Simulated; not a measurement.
# From contact to tunnelling in a linear Zr-Br chain

How fast does the current decay across a gap in a linear Zr-Br chain?

Program: an electronic-structure code. Level of theory: DFT PBE, plane waves, PAW; relaxation of a chain's period, in the first sound run; inputs show where later runs differ. Results are calculated unless marked as measured.

### 1. The starting structure

The cell holds 2 atoms: 1 Zr and 1 Br. Cell: a = 7.500 Å, b = 7.500 Å, c = 5.723 Å, α = 90.0°, β = 90.0°, γ = 90.0°. Vacuum lies along a and b. The structure's axis is c.

### 2. Relaxation of atoms and period

Band widths follow the bond lengths, so the chain is relaxed first. The atoms and the third cell vector are free; the box across stays fixed as vacuum. Moments are seeded so that a magnetic state can form if it lies lower. A Fermi-Dirac smearing is set since the result may be a metal. The pressure printed is a third of the stress's trace over the whole box, vacuum included; only the stress along the axis is relaxed.

File input.yaml:

```yaml
crystal:
  lattice:
    - [7.5, 0.0, 0.0]
    - [0.0, 7.5, 0.0]
    - [0.0, 0.0, 5.723]
  atoms:
    - { symbol: Zr, position: [0.5, 0.5, 0.0], spin: 1.0 }
    - { symbol: Br, position: [0.5, 0.5, 0.5] }
magnetization:
  spin_polarized: true
kpoints:
  mp_grid: { grid: [1, 1, 14] }
scf:
  occupations: { method: fermi_dirac, width: 0.05 }
hamiltonian:
  xc: pbe
relax:
  cell: { fix: [a, b, alpha, beta, gamma] }
  max_steps: 60
```

Launch:

```console
$ dft run input.yaml --threads 4 --pin off --max-ram 8192MiB --backend cpu --events-out ev --progress --plain --runs-dir out
```

Numbers of over 12 decimals in the logs are rounded to 6 here.

The log of the run:

```text
Engine: dft, x86_64-unknown-linux-gnu
Pseudopotentials: kind: paw
Pseudopotential: Zr, paw, valence charge 12, recommended cutoff 420 eV (normal), Zr.paw
Pseudopotential: Br, paw, valence charge 7, recommended cutoff 420 eV (normal), Br.paw
Functional definition: PBE
  parameter kappa = 0.804
  parameter beta = 0.066725
  exchange = pbe_x(kappa = kappa, mu = beta*pi^2/3)
  correlation = pbe_c(beta = beta)
Crystal: 2 atoms, lattice volume = 321.919 Å³
Basis set: ecut = 420 eV, 6275 PW (Γ), exchange–correlation on 108×108×80 points (8 copies of the dense FFT grid, shifted against one another)
Bands: 14, of which v1, the nominal top of the filled ones, is band 10 counted from 1 (9 counted from 0)
Symmetry: 16 space group operations
Space group: P4/mmm (ITA 123), of the structure as read, at distance tolerance 6.9e-5 Å
Magnetic group: BNS 123.339 (UNI 999), of the structure as read, at distance tolerance 6.9e-5 Å
k-points: 8 of 14
Non-local potential: Zr, projectors of the file, l = 0: 3, l = 1: 2, l = 2: 2, l = 3: 2
Non-local potential: Br, projectors of the file, l = 0: 2, l = 1: 2, l = 2: 2
PAW form: soft (Blöchl's): semilocal exchange-correlation on the pseudo side does not see the compensation charge
PAW one-centre angular grid: Zr, 590 points (default); XC on 64 Gauss nodes
PAW one-centre angular grid: Br, 110 points (default); XC on 64 Gauss nodes
Initial density: superposition of atomic densities (neutral atoms: chi_scale 0, normalization atom)
Starting moments: Σ|m| = 1 μB on 1 of 2 sites
Initial wavefunctions: pseudopotential atomic-orbital guess
Functional: x = pbe(κ = 0.804, μ = 0.219515), c = pbe(β = 0.066725)
iter 1 solved again at ethr=2.76e-3 eV; its pass at ethr=3.10e-3 eV (dr2=5.23e-1 eV) is discarded
SCF iter   1: F=—  HF=-6964.249678 eV  |F-HF|=—  |Δ(HF+E_count)|=         —  Δρ=6.52e-3 (↑5.38e-3 ↓6.52e-3)  dr2=5.26e-1  dr2_m=3.35e-2  M=1.502 μB ∫|m|=1.516 μB  β_m=0.30  ethr=2.76e-3  ⟨swp⟩=1.0  Hψ=1541  notcnv=0
Mixer restart at iter 1: flushing history
preconditioner: auto → LDOS  [metal: Δε(μ)=0.005 eV  Ē_g=4.182 eV  σ=0.050 eV  W_gap=0.03  n_scr=30 (ndim 8)  ℏωp=6.2 eV  f_vac=0.570  D(μ)=11.95/eV (n_scr^D=88)]
spin=Collinear: LDOS preconditioning applied to the charge; magnetization (m = ρ↑ − ρ↓) channel mixes plain (no charge-response kernel on spin).
SCF iter   2: F=—  HF=-6964.248432 eV  |F-HF|=—  |Δ(HF+E_count)|=   1.25e-3  Δρ=5.69e-3 (↑5.69e-3 ↓5.02e-3)  dr2=2.34e-1  dr2_m=4.37e-2  M=1.685 μB ∫|m|=1.705 μB  β_m=0.65  ethr=2.76e-3  ⟨swp⟩=1.0  Hψ=224  notcnv=0
SCF iter   3: F=—  HF=-6964.600841 eV  |F-HF|=—  |Δ(HF+E_count)|=         —  Δρ=8.22e-3 (↑8.22e-3 ↓5.47e-3)  dr2=1.94e-1  dr2_m=1.14e-1  M=2.918 μB ∫|m|=2.967 μB  β_m=0.65  ethr=1.23e-3  ⟨swp⟩=2.5  Hψ=502  notcnv=0
Mixer restart at iter 3: flushing history
SCF iter   4: F=—  HF=-6964.739252 eV  |F-HF|=—  |Δ(HF+E_count)|=   1.38e-1  Δρ=2.98e-3 (↑2.98e-3 ↓2.17e-3)  dr2=4.53e-2  dr2_m=1.40e-2  M=2.998 μB ∫|m|=3.059 μB  β_m=0.82  ethr=1.02e-3  ⟨swp⟩=2.4  Hψ=424  notcnv=0
SCF iter   5: F=—  HF=-6964.789431 eV  |F-HF|=—  |Δ(HF+E_count)|=   5.02e-2  Δρ=6.86e-4 (↑6.86e-4 ↓3.39e-4)  dr2=9.74e-4  dr2_m=4.81e-4  M=3.000 μB ∫|m|=3.080 μB  β_m=0.89  ethr=2.38e-4  ⟨swp⟩=2.6  Hψ=420  notcnv=0
SCF iter   6: F=—  HF=-6964.791122 eV  |F-HF|=—  |Δ(HF+E_count)|=   1.69e-3  Δρ=2.06e-4 (↑2.06e-4 ↓7.48e-5)  dr2=1.72e-4  dr2_m=3.91e-5  M=3.000 μB ∫|m|=3.083 μB  β_m=0.94  ethr=5.13e-6  ⟨swp⟩=2.2  Hψ=436  notcnv=0
SCF iter   7: F=—  HF=-6964.791559 eV  |F-HF|=—  |Δ(HF+E_count)|=   4.37e-4  Δρ=1.15e-4 (↑1.15e-4 ↓2.54e-5)  dr2=3.69e-5  dr2_m=1.03e-5  M=3.000 μB ∫|m|=3.084 μB  β_m=0.97  ethr=9.04e-7  ⟨swp⟩=2.0  Hψ=375  notcnv=0
SCF iter   8: F=—  HF=-6964.791574 eV  |F-HF|=—  |Δ(HF+E_count)|=   1.47e-5  Δρ=3.19e-5 (↑3.19e-5 ↓1.92e-5)  dr2=6.60e-6  dr2_m=6.72e-7  M=3.000 μB ∫|m|=3.084 μB  β_m=0.99  ethr=1.94e-7  ⟨swp⟩=2.0  Hψ=384  notcnv=0
SCF iter   9: F=—  HF=-6964.791583 eV  |F-HF|=—  |Δ(HF+E_count)|=   8.94e-6  Δρ=1.48e-5 (↑1.48e-5 ↓6.85e-6)  dr2=1.42e-6  dr2_m=1.62e-7  M=3.000 μB ∫|m|=3.084 μB  β_m=0.95  ethr=3.47e-8  ⟨swp⟩=2.2  Hψ=364  notcnv=0
SCF iter  10: F=—  HF=-6964.791583 eV  |F-HF|=—  |Δ(HF+E_count)|=   7.80e-7  Δρ=5.77e-6 (↑5.77e-6 ↓1.34e-6)  dr2=1.03e-7  dr2_m=2.48e-8  M=3.000 μB ∫|m|=3.084 μB  β_m=0.97  ethr=7.47e-9  ⟨swp⟩=2.2  Hψ=368  notcnv=0
SCF iter  11: F=—  HF=-6964.791583 eV  |F-HF|=—  |Δ(HF+E_count)|=   1.38e-7  Δρ=8.83e-7 (↑8.83e-7 ↓4.52e-7)  dr2=2.81e-9  dr2_m=4.95e-10  M=3.000 μB ∫|m|=3.084 μB  β_m=0.95  ethr=5.44e-10  ⟨swp⟩=2.0  Hψ=368  notcnv=0
SCF iter  12: F=-6964.791583 eV  HF=-6964.791583 eV  |F-HF|=5.09e-11  |Δ(HF+E_count)|=   5.79e-9  Δρ=2.45e-7 (↑2.45e-7 ↓1.04e-7)  dr2=2.53e-10  dr2_m=3.48e-11  M=3.000 μB ∫|m|=3.084 μB  ethr=1.48e-11  ⟨swp⟩=1.0  Hψ=672  notcnv=0
SCF 1 converged in 12 iterations: F = -6964.791583 eV  dr2 = 2.53e-10
  greatest PAW one-centre occupation: 0.998 electrons in one spin orbital (limit 2), on the Zr atom at site 0 (counted from 0), in its partial waves of l = 0
relax step   1: F+E_penalty+E_count = -6964.79158348 eV  Δ(F+E_penalty+E_count) = +0.000e0 eV  max|allowed force component| = 1.459e-29 eV/Å  Δτ_max = 0.0000 Å  P = -1.102 GPa  Ω = 321.919 Å³  fix = [a, b, alpha, beta, gamma]  reactions: a -0.174, b -0.174 GPa  (12 SCF iters, dr2 threshold 1.00e-7 eV, accepted)
Crystal: 2 atoms, lattice volume = 306.225 Å³
Basis set: ecut = 420 eV, 5995 PW (Γ), exchange–correlation on 108×108×80 points (8 copies of the dense FFT grid, shifted against one another)
Initial density: handed on by an earlier stage of this run
Starting moments: Σ|m| = 1 μB on 1 of 2 sites; this step starts from the density that it was given
Initial wavefunctions: those handed on with the density
iter 1 solved again at ethr=1.71e-4 eV; its pass at ethr=3.10e-3 eV (dr2=3.26e-2 eV) is discarded
SCF iter   1: F=—  HF=-6965.032870 eV  |F-HF|=—  |Δ(HF+E_count)|=         —  Δρ=1.46e-3 (↑1.46e-3 ↓9.50e-4)  dr2=3.39e-2  dr2_m=8.88e-4  M=3.000 μB ∫|m|=3.076 μB  β_m=0.30  ethr=1.71e-4  ⟨swp⟩=1.6  Hψ=1541  notcnv=0
preconditioner: auto → LDOS  [metal: Δε(μ)=0.112 eV  Ē_g=4.653 eV  σ=0.050 eV  W_gap=0.47  n_scr=30 (ndim 8)  ℏωp=6.4 eV  f_vac=0.596  D(μ)=3.32/eV (n_scr^D=10)]
spin=Collinear: LDOS preconditioning applied to the charge; magnetization (m = ρ↑ − ρ↓) channel mixes plain (no charge-response kernel on spin).
SCF iter   2: F=—  HF=-6965.029544 eV  |F-HF|=—  |Δ(HF+E_count)|=   3.33e-3  Δρ=9.32e-4 (↑9.32e-4 ↓6.41e-4)  dr2=1.36e-2  dr2_m=4.75e-4  M=3.000 μB ∫|m|=3.075 μB  β_m=0.56  ethr=1.71e-4  ⟨swp⟩=1.7  Hψ=265  notcnv=0
[...]
spin=Collinear: Resta preconditioning applied to the charge; magnetization (m = ρ↑ − ρ↓) channel mixes plain (no charge-response kernel on spin).
SCF iter   2: F=—  HF=-6965.093130 eV  |F-HF|=—  |Δ(HF+E_count)|=   1.28e-3  Δρ=1.14e-3 (↑1.14e-3 ↓7.77e-4)  dr2=1.47e-2  dr2_m=6.57e-4  M=2.999 μB ∫|m|=3.066 μB  β_m=0.53  ethr=1.96e-4  ⟨swp⟩=2.0  Hψ=302  notcnv=0
SCF iter   3: F=—  HF=-6965.091861 eV  |F-HF|=—  |Δ(HF+E_count)|=   1.27e-3  Δρ=3.52e-4 (↑3.52e-4 ↓1.36e-4)  dr2=4.35e-4  dr2_m=1.14e-4  M=2.999 μB ∫|m|=3.072 μB  β_m=0.65  ethr=7.76e-5  ⟨swp⟩=2.0  Hψ=381  notcnv=0
SCF iter   4: F=—  HF=-6965.092153 eV  |F-HF|=—  |Δ(HF+E_count)|=   2.91e-4  Δρ=1.24e-4 (↑1.24e-4 ↓4.03e-5)  dr2=4.79e-5  dr2_m=1.10e-5  M=3.000 μB ∫|m|=3.075 μB  β_m=0.83  ethr=2.29e-6  ⟨swp⟩=2.0  Hψ=396  notcnv=0
SCF iter   5: F=—  HF=-6965.092221 eV  |F-HF|=—  |Δ(HF+E_count)|=   6.81e-5  Δρ=2.91e-5 (↑2.91e-5 ↓1.58e-5)  dr2=3.38e-6  dr2_m=6.26e-7  M=3.000 μB ∫|m|=3.076 μB  β_m=0.91  ethr=2.52e-7  ⟨swp⟩=2.1  Hψ=407  notcnv=0
SCF iter   6: F=—  HF=-6965.092227 eV  |F-HF|=—  |Δ(HF+E_count)|=   6.63e-6  Δρ=1.10e-5 (↑1.10e-5 ↓2.26e-6)  dr2=3.34e-7  dr2_m=7.55e-8  M=3.000 μB ∫|m|=3.076 μB  β_m=0.96  ethr=1.78e-8  ⟨swp⟩=2.7  Hψ=399  notcnv=0
SCF iter   7: F=-6965.092228 eV  HF=-6965.092228 eV  |F-HF|=1.10e-8  |Δ(HF+E_count)|=   4.51e-7  Δρ=2.50e-6 (↑2.50e-6 ↓1.16e-6)  dr2=3.08e-8  dr2_m=3.23e-9  M=3.000 μB ∫|m|=3.076 μB  ethr=1.05e-9  ⟨swp⟩=2.8  Hψ=853  notcnv=0
SCF 3 converged in 7 iterations: F = -6965.092228 eV  dr2 = 3.08e-8
relax step   3: F+E_penalty+E_count = -6965.09222774 eV  Δ(F+E_penalty+E_count) = -6.317e-2 eV  max|allowed force component| = 3.767e-29 eV/Å  Δτ_max = 0.0000 Å  P = +0.094 GPa  Ω = 290.532 Å³  energy of the carried Pulay correction = +5.503e-4 eV  fix = [a, b, alpha, beta, gamma]  reactions: a -0.217, b -0.217 GPa  (7 SCF iters, dr2 threshold 2.00e-7 eV, accepted)
[...]
relax step   4: F+E_penalty+E_count = -6965.09955850 eV  Δ(F+E_penalty+E_count) = -7.331e-3 eV  max|allowed force component| = 2.761e-30 eV/Å  Δτ_max = 0.0000 Å  P = -0.197 GPa  Ω = 295.118 Å³  energy of the carried Pulay correction = +4.670e-4 eV  fix = [a, b, alpha, beta, gamma]  reactions: a -0.211, b -0.211 GPa  (6 SCF iters, dr2 threshold 2.00e-7 eV, accepted)
[...]
relax step   5: F+E_penalty+E_count = -6965.10008692 eV  Δ(F+E_penalty+E_count) = -5.284e-4 eV  max|allowed force component| = 2.288e-29 eV/Å  Δτ_max = 0.0000 Å  P = -0.143 GPa  Ω = 294.195 Å³  energy of the carried Pulay correction = +4.836e-4 eV  fix = [a, b, alpha, beta, gamma]  reactions: a -0.212, b -0.212 GPa  (6 SCF iters, dr2 threshold 7.31e-8 eV, accepted)
Basis set: ecut = 420 eV, 5769 PW (Γ), exchange–correlation on 108×108×72 points (8 copies of the dense FFT grid, shifted against one another)
Initial wavefunctions: pseudopotential atomic-orbital guess (no wavefunctions were taken with the density)
iter 1 solved again at ethr=1.90e-7 eV; its pass at ethr=3.10e-3 eV (dr2=3.62e-5 eV) is discarded
SCF iter   1: F=—  HF=-6965.099799 eV  |F-HF|=—  |Δ(HF+E_count)|=         —  Δρ=1.75e-5 (↑1.75e-5 ↓1.51e-5)  dr2=2.51e-7  dr2_m=1.60e-7  M=3.000 μB ∫|m|=3.078 μB  β_m=0.65  ethr=1.90e-7  ⟨swp⟩=3.8  Hψ=2052  notcnv=0
preconditioner: auto → Resta (q_TF=auto, 1.728 Å⁻¹)  ε∞=2.7  [insulator: Δε(μ)=0.155 eV  Ē_g=5.003 eV  σ=0.050 eV  W_gap=0.63  n_scr=30 (ndim 8)  ℏωp=6.5 eV  f_vac=0.597  D(μ)=2.39/eV (n_scr^D=10)  ε∞_Penn≈2.7  vacuum switching on, ρ_ref=1.8e-3 e/Å³]
spin=Collinear: Resta preconditioning applied to the charge; magnetization (m = ρ↑ − ρ↓) channel mixes plain (no charge-response kernel on spin).
SCF iter   2: F=—  HF=-6965.099686 eV  |F-HF|=—  |Δ(HF+E_count)|=   1.14e-4  Δρ=6.40e-6 (↑6.40e-6 ↓5.63e-6)  dr2=3.35e-8  dr2_m=2.28e-8  M=3.000 μB ∫|m|=3.078 μB  β_m=0.65  ethr=1.32e-9  ⟨swp⟩=2.0  Hψ=370  notcnv=0
SCF iter   3: F=—  HF=-6965.099686 eV  |F-HF|=—  |Δ(HF+E_count)|=   2.00e-7  Δρ=4.10e-7 (↑3.26e-7 ↓4.10e-7)  dr2=3.57e-10  dr2_m=1.15e-10  M=3.000 μB ∫|m|=3.078 μB  β_m=0.68  ethr=1.76e-10  ⟨swp⟩=2.0  Hψ=377  notcnv=0
SCF iter   4: F=—  HF=-6965.099686 eV  |F-HF|=—  |Δ(HF+E_count)|=   9.46e-9  Δρ=1.44e-7 (↑1.44e-7 ↓9.65e-8)  dr2=5.26e-11  dr2_m=2.18e-11  M=3.000 μB ∫|m|=3.078 μB  β_m=0.72  ethr=1.88e-12  ⟨swp⟩=2.2  Hψ=389  notcnv=0
SCF iter   5: F=—  HF=-6965.099686 eV  |F-HF|=—  |Δ(HF+E_count)|=  1.42e-10  Δρ=7.88e-8 (↑7.88e-8 ↓3.20e-8)  dr2=1.26e-11  dr2_m=5.22e-12  M=3.000 μB ∫|m|=3.078 μB  β_m=0.86  ethr=1.00e-12  ⟨swp⟩=2.0  Hψ=277  notcnv=0
SCF iter   6: F=-6965.099686 eV  HF=-6965.099686 eV  |F-HF|=1.82e-12  |Δ(HF+E_count)|=  2.00e-11  Δρ=2.27e-8 (↑2.27e-8 ↓6.92e-9)  dr2=1.68e-12  dr2_m=3.52e-13  M=3.000 μB ∫|m|=3.078 μB  ethr=1.00e-12  ⟨swp⟩=4.9  Hψ=1051  notcnv=0
SCF 6 converged in 6 iterations: F = -6965.099686 eV  dr2 = 1.68e-12
relax step   6: F+E_penalty+E_count = -6965.09968596 eV  Δ(F+E_penalty+E_count) = +4.010e-4 eV  max|allowed force component| = 2.564e-29 eV/Å  Δτ_max = 0.0000 Å  P = -0.143 GPa  Ω = 294.195 Å³  fix = [a, b, alpha, beta, gamma]  reactions: a -0.212, b -0.212 GPa  stress off target by 6.49e-3 GPa on what of the cell is left free  SCF on the basis re-selected at this cell (its energy is not comparable with the rows above)  (6 SCF iters)
basis re-selected at this cell: Δ(F+E_penalty+E_count) = +4.010e-4 eV, ΔP = -0.000 GPa vs the last step (what re-selecting the basis moved, of the pressure what is left beyond the Pulay correction that the steps carried, after the strain that the cell walked since its last selection, with what the two solves' SCF thresholds leave and, on support functions, any second-order correction that the steps lacked; it is no measure of the basis error at this ecutwfc). The dense FFT grid was sized anew with the basis: this SCF ran on 54×54×36 points, the steps before it on 54×54×40, so part of this shift can come from that change (see relax.cell in the input reference). [rest of the remark cut]
SCF converged after 6 iterations
Magnetization: 2.9998 μB (10.9999 up, 8.0001 down)
Absolute magnetization: 3.0776 μB (∫|ρ↑−ρ↓|, with the PAW one-centre terms)
Spin contamination: 0.0076 ħ² per cell (⟨S²⟩ above its minimum at these occupations)
Per-site moments (μB) at R_I (Å): [(1.303174, 1.078716), (-0.025778, 1.078716)]
Free energy (F): -6965.099686 eV
Harris-Foulkes:  -6965.099686 eV  (|F-HF|=1.82e-12)
Internal energy: -6965.078634 eV  (E = F + TS)
E sigma→0 (E₀):  -6965.089160 eV
Entropy (-TS):   -0.021051 eV (-10.526 meV/atom)
Fermi energy:    -0.891575 eV
--- Per-component energies (eV) ---
  E_band       = -349.441714
  E_kinetic    = 464.828116
  E_local      = -2496.810000  (includes V_loc(G=0)·N_el)
  E_nonlocal   = 153.885938
  E_hartree    = 956.083714
  E_xc         = -422.977312
  E_vxc        = -290.212467  (∫ρ·V_xc dr)
  E_paw        = -5201.827592  (= ΣΔE_a)
  E_vpaw       = -93.300788  (= ΣTr[D̂ρ^β])
  E_aug_tail   = 0.000027  (compensation charges beyond the density's cutoff)
  E_ewald      = -418.261526
  E_smearing   = -0.021051  (= −TS)
  E_closure    = 0.000000  (closes the sum)
  Σ components = -6965.099686   (vs F -6965.099686, Δ=0.00e0)
--- Forces (eV/Å), atoms counted from 1 ---
  atom   1  Zr    -0.00000000    -0.00000000    -0.00000000
  atom   2  Br    -0.00000000    -0.00000000     0.00000000
  max |Σ_I F_I| component: 6.23e-29 eV/Å
--- Stress (GPa, compression-positive) ---
       -0.211815       0.000000      -0.000000
        0.000000      -0.211815       0.000000
       -0.000000       0.000000      -0.006492
  P = ⅓ Tr σ = -0.1434 GPa (-1.434 kbar)
--- Relaxed structure (5 steps of the walk, 5 accepted, 1 SCFs on fresh bases) ---
  F+E_penalty+E_count = -6965.09968596 eV   max|allowed force component| = 2.564e-29 eV/Å   (the final SCF, on the basis selected at the relaxed cell)
  cell:  # Å, volume = 294.1954 Å³
    - [7.5, 0.0, 0.0]
    - [0.0, 7.5, 0.0]
    - [0.0, 0.0, 5.230140]
  atoms:
    - { symbol: Zr, position: [0.5, 0.5, 0.0] }
    - { symbol: Br, position: [0.5, 0.5, 0.500000] }
```

The job ended after 6 s (4 threads of Intel Xeon Platinum 8488C (Sapphire Rapids), shared host; peak memory 0.66 GiB; 21 s of CPU time).

The steps of the relaxation:

```tsv
step	energy less that of the first step (eV)	largest force component (eV/Å)	pressure (GPa)	volume (Å³)
1	0.0000	0.0000	-1.10	321.92
2	-0.2375	0.0000	-0.71	306.23
3	-0.3006	0.0000	0.09	290.53
4	-0.3080	0.0000	-0.20	295.12
5	-0.3085	0.0000	-0.14	294.20
6*	-0.3081	0.0000	-0.14	294.20
```

Relaxation steps marked * repeat the geometry before them on a plane-wave basis chosen anew for their cell, so energy and pressure can jump there.

The run keeps the 16 symmetry operations that it works with, so distortions that break them were not tested.

```tsv
cell as run	before	after	change
c (Å)	5.723	5.230	-8.6 %
```

The relaxed structure:

```cif
data_structure
_symmetry_space_group_name_H-M 'P 1'
_symmetry_Int_Tables_number 1
_cell_length_a 7.5000
_cell_length_b 7.5000
_cell_length_c 5.2301
_cell_angle_alpha 90.000
_cell_angle_beta 90.000
_cell_angle_gamma 90.000
_cell_volume 294.20
loop_
_atom_site_label
_atom_site_type_symbol
_atom_site_fract_x
_atom_site_fract_y
_atom_site_fract_z
_atom_site_occupancy
Zr1 Zr 0.50000 0.50000 0.00000 1
Br2 Br 0.50000 0.50000 0.50000 1
```

This step gave:

| Quantity | Value |
| --- | --- |
| energy at zero smearing | -6965.0892 eV |
| total moment | 3.000 μB |
| absolute moment | 3.078 μB |
| cell length along the wire | 5.230 Å |

Site moment by atom:

```tsv
atom	site moment (μB)
Zr1	1.30
Br2	-0.03
```

The cell's length comes to 5.230 Å with an absolute moment of 3.08 μB a cell.

(Continued in part 2 of 5.)

[Logs are printed without paths, hosts, clocks, repeated set-up lines and the standing remarks that a program may print on its own settings, such as how far it seeks lower states.]

[Hosts, paths, dates, database ids (printed as entryN), source tags and the programs' standing remarks are cut or masked in the printed files.]
